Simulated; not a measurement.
**What other settings do to the phonons of TiSn (model cell, started as wurtzite)**

Wanted: the effect of changed and faulty phonon settings on TiSn (model cell, started as wurtzite).

Program: an electronic-structure code. Level of theory: DFT PBE, scalar-relativistic, plane waves, PAW. Results are calculated unless marked as measured.

This is a report of a sequence of runs, with most program output left out.

The structure was built from a prototype and need not be the compound's stable phase.

### Step 1. The starting structure

The structure is hexagonal, space group P6_3/mmc (No. 194). Conventional cell: a = 4.803 Å, b = 4.803 Å, c = 5.465 Å, α = 90.00°, β = 90.00°, γ = 120.00°. Nearest to Ti lie 5 Sn at 2.73 to 2.77 Å. Nearest to Sn lie 5 Ti at 2.73 to 2.77 Å. Farther neighbours are not listed.

### Step 2. Modes at Γ

The cell comes from relaxations at this level that are not shown. The zone centre comes first: it holds the modes that light can see, as far as symmetry allows. No field response is asked, since the mesh shows no gap.

Input file input.yaml:

```yaml
crystal:
  lattice:
    - [4.8029546905, 3.2201e-06, 0.0]
    - [-2.4014801339, 4.1594791652, 0.0]
    - [0.0, 0.0, 5.4645909251]
  atoms:
    - { symbol: Ti, position: [0.3333333333, 0.6666666667, -0.0625] }
    - { symbol: Ti, position: [0.6666666667, 0.3333333333, 0.4375] }
    - { symbol: Sn, position: [0.3333333333, 0.6666666667, 0.4375] }
    - { symbol: Sn, position: [0.6666666667, 0.3333333333, 0.9375] }
kpoints:
  mp_grid: { grid: [12, 12, 8] }
hamiltonian:
  xc: pbe
scf:
  occupations: { method: methfessel_paxton, width: 0.2 }
output:
  eigenvalues: true
phonons:
  method: dfpt
```

Run with:

```console
dft run input.yaml --threads 4 --pin off --max-ram 7168MiB --backend cpu --events-out ev --progress --plain --runs-dir out
```

Wall time 4.7 min (4 threads of Arm Neoverse N1, shared host); peak memory 3.8 GiB; 18 min of CPU time.

Numbers from this step:

* volume per atom: 27.29 Å³
* gap on the k-mesh: 0 eV
* sum-rule residual before enforcement: 2.36e-5 eV/Å²
* point group: 6/mmm
* highest optical mode at the zone centre (no LO-TO term): 265.2 cm⁻¹
* lowest optical zone-centre mode: 47.58 cm⁻¹

Patterns of degenerate modes are one choice out of their space. Modes at Γ, with each element's share of the kinetic energy:

```csv
mode,frequency (cm⁻¹),symmetry,Ti %,Sn %
1,0.0,acoustic,29,71
2,0.0,acoustic,29,71
3,0.0,acoustic,29,71
4,47.6,B1g,33,67
5,75.6,E2g,25,75
6,75.6,E2g,25,75
7,211.9,E2g,75,25
8,211.9,E2g,75,25
9,216.7,E1u,71,29
10,216.7,E1u,71,29
11,256.9,A2u,71,29
12,265.2,B1g,67,33
```

Displacements in mode 4 (47.6 cm⁻¹), the largest set to 1:
```
Ti1  0.00  0.00 -1.00
Ti2  0.00  0.00  1.00
Sn3  0.00  0.00 -0.91
Sn4  0.00  0.00  0.91
```

Displacements in mode 9 (216.7 cm⁻¹), the largest set to 1:
```
Ti1  1.00 -0.01  0.00
Ti2  1.00 -0.01  0.00
Sn3 -0.40  0.00  0.00
Sn4 -0.40  0.00  0.00
```

Before it was imposed, the acoustic sum rule was missed by 2.4e-5 eV/Å². Small misses are needed for a sound result but don't prove that mesh and cutoff are converged. The lowest optical mode is real, 47.6 cm⁻¹.

### Step 3. Response at finite wavevector

The mesh has a single point along some directions, so zone-edge points there are not solved. Linear response on a 2×2×1 q mesh gives force constants as far as a supercell of that size would.

input.yaml: that of step 2 with these lines changed.

```diff
@@ -20 +20,9 @@
   method: dfpt
+  qmesh: [2, 2, 1]
+  temperatures: { t_max: 1000, t_step: 50 }
+  qpath:
+    path:
+      - [[0.0, 0.0, 0.0], [0.5, 0.0, 0.0], [0.33333333, 0.33333333, 0.0], [0.0, 0.0, 0.0], [0.0, 0.0, 0.5], [0.5, 0.0, 0.5], [0.33333333, 0.33333333, 0.5], [0.0, 0.0, 0.5]]
+      - [[0.5, 0.0, 0.5], [0.5, 0.0, 0.0]]
+      - [[0.33333333, 0.33333333, 0.5], [0.33333333, 0.33333333, 0.0]]
+    npoints: 10
```

The job ended after 9.5 min (4 threads; peak memory 3.3 GiB).

This step gave:

- sum-rule residual before enforcement: 2.93e-5 eV/Å²
- lowest mode on the q mesh (acoustic modes at Γ apart): 10.26 cm⁻¹
- highest frequency at a solved wavevector (no LO-TO term at Γ): 270.1 cm⁻¹

Frequencies (cm⁻¹) solved at each irreducible wavevector; negative means imaginary. Frequencies by wavevector, by row:

```csv
q in reciprocal lattice units,star,mode 1,mode 2,mode 3,mode 4,mode 10,mode 11,mode 12
0 0 0,1,0,0,0,47.6,216.7,256.9,265.2
0 -0.5 0,3,10.3,29.1,43.9,70.2,229.9,267,270.1
```

Symmetry leaves 2 wavevectors to solve. The lowest mode among them, the acoustic zeros apart, lies at q = (0, -0.5, 0) and is real, 10.3 cm⁻¹.

### Step 4. Test: one atom moved

The change under test: one atom moved. Away from rest the second derivatives are not those of a minimum. Against the base run the input also has no q mesh and a cap on SCF iterations.

Input file input.yaml:

```yaml
crystal:
  lattice:
    - [4.8029546905, 3.2201e-06, 0.0]
    - [-2.4014801339, 4.1594791652, 0.0]
    - [0.0, 0.0, 5.4645909251]
  atoms:
    - { symbol: Ti, position: [0.3499897405, 0.6666666538, -0.0625] }
    - { symbol: Ti, position: [0.6666666667, 0.3333333333, 0.4375] }
    - { symbol: Sn, position: [0.3333333333, 0.6666666667, 0.4375] }
    - { symbol: Sn, position: [0.6666666667, 0.3333333333, 0.9375] }
kpoints:
  mp_grid: { grid: [12, 12, 8] }
hamiltonian:
  xc: pbe
scf:
  occupations: { method: methfessel_paxton, width: 0.2 }
  max_iter: 80
output:
  eigenvalues: true
phonons:
  method: dfpt
```

The job ended after 14 min (4 threads; peak memory 4.4 GiB).

The run was cut off at the time limit after its SCF cycle had converged; no result of it is taken.

The program's message: “Warning: RAYON”

The fault put into the input: an atom off its rest position.

### Step 5. Test: listed wavevectors

The change under test: listed wavevectors. Wavevectors can be solved one by one, with no interpolation.

input.yaml: that of step 4 with these lines changed.

```diff
@@ -6,3 +6,3 @@
   atoms:
-    - { symbol: Ti, position: [0.3499897405, 0.6666666538, -0.0625] }
+    - { symbol: Ti, position: [0.3333333333, 0.6666666667, -0.0625] }
     - { symbol: Ti, position: [0.6666666667, 0.3333333333, 0.4375] }
@@ -16,3 +16,2 @@
   occupations: { method: methfessel_paxton, width: 0.2 }
-  max_iter: 80
 output:
@@ -21 +20,2 @@
   method: dfpt
+  qpoints: [[0.5, 0, 0], [0.5, 0.5, 0], [0.25, 0, 0]]
```

Wall time 14 min (4 threads); peak memory 5 GiB.

The run was cut off at the time limit after its SCF cycle had converged; no result of it is taken.

The program's message: “Warning: RAYON”

### Step 6. Test: Methfessel-Paxton smearing 0.05 eV

The change under test: Methfessel-Paxton smearing 0.05 eV. Smearing changes how the states near the Fermi level or the gap screen a displacement.

input.yaml, the sections that differ from step 5:

```yaml
scf:
  occupations: { method: methfessel_paxton, width: 0.05 }
phonons:
  method: dfpt
  qmesh: [2, 2, 1]
  temperatures: { t_max: 1000, t_step: 50 }
  qpath:
    path:
      - [[0.0, 0.0, 0.0], [0.5, 0.0, 0.0], [0.33333333, 0.33333333, 0.0], [0.0, 0.0, 0.0], [0.0, 0.0, 0.5], [0.5, 0.0, 0.5], [0.33333333, 0.33333333, 0.5], [0.0, 0.0, 0.5]]
      - [[0.5, 0.0, 0.5], [0.5, 0.0, 0.0]]
      - [[0.33333333, 0.33333333, 0.5], [0.33333333, 0.33333333, 0.0]]
    npoints: 10
# crystal, kpoints, hamiltonian, output: as in step 5
```

Run time: 6.4 min. Hardware: 4 threads; peak memory 3.2 GiB.

The run was cut off at the time limit after its SCF cycle had converged; no result of it is taken.

The program's message: “Warning: RAYON”

### Step 7. Outcome

```
highest optical mode at the zone centre (no LO-TO term), base : 265 cm⁻¹
lowest optical zone-centre mode, base                         : 47.6 cm⁻¹
```

**Reading.** With one atom moved the run was stopped at its time limit after 837 s, which says nothing on the setting. With listed wavevectors the run was stopped at its time limit after 838 s, which says nothing on the setting. With Methfessel-Paxton smearing 0.05 eV the run was stopped at its time limit after 387 s, which says nothing on the setting. The q mesh is too sparse to interpolate, so only the solved wavevectors are given. The relaxed cell left the space group of the starting entry, even within 0.1 Å, so it may not be the phase that the entry, or a measurement on it, describes. With no gap, or one that is small against the smearing, the frequencies hang on the k mesh and the smearing, most of all near Kohn anomalies. Spin-orbit coupling is left out, which can matter for the heavy elements here. The starting cell was built on a prototype and not taken from a measurement, so the phase need not exist. These are harmonic frequencies at zero temperature: anharmonic shifts, linewidths and thermal expansion are left out.

[Logs are printed without paths, hosts, clocks, repeated set-up lines and the standing remarks that a program may print on its own settings, such as how far it seeks lower states.]

[Hosts, paths, dates, database ids (printed as entryN), source tags and the programs' standing remarks are cut or masked in the printed files.]
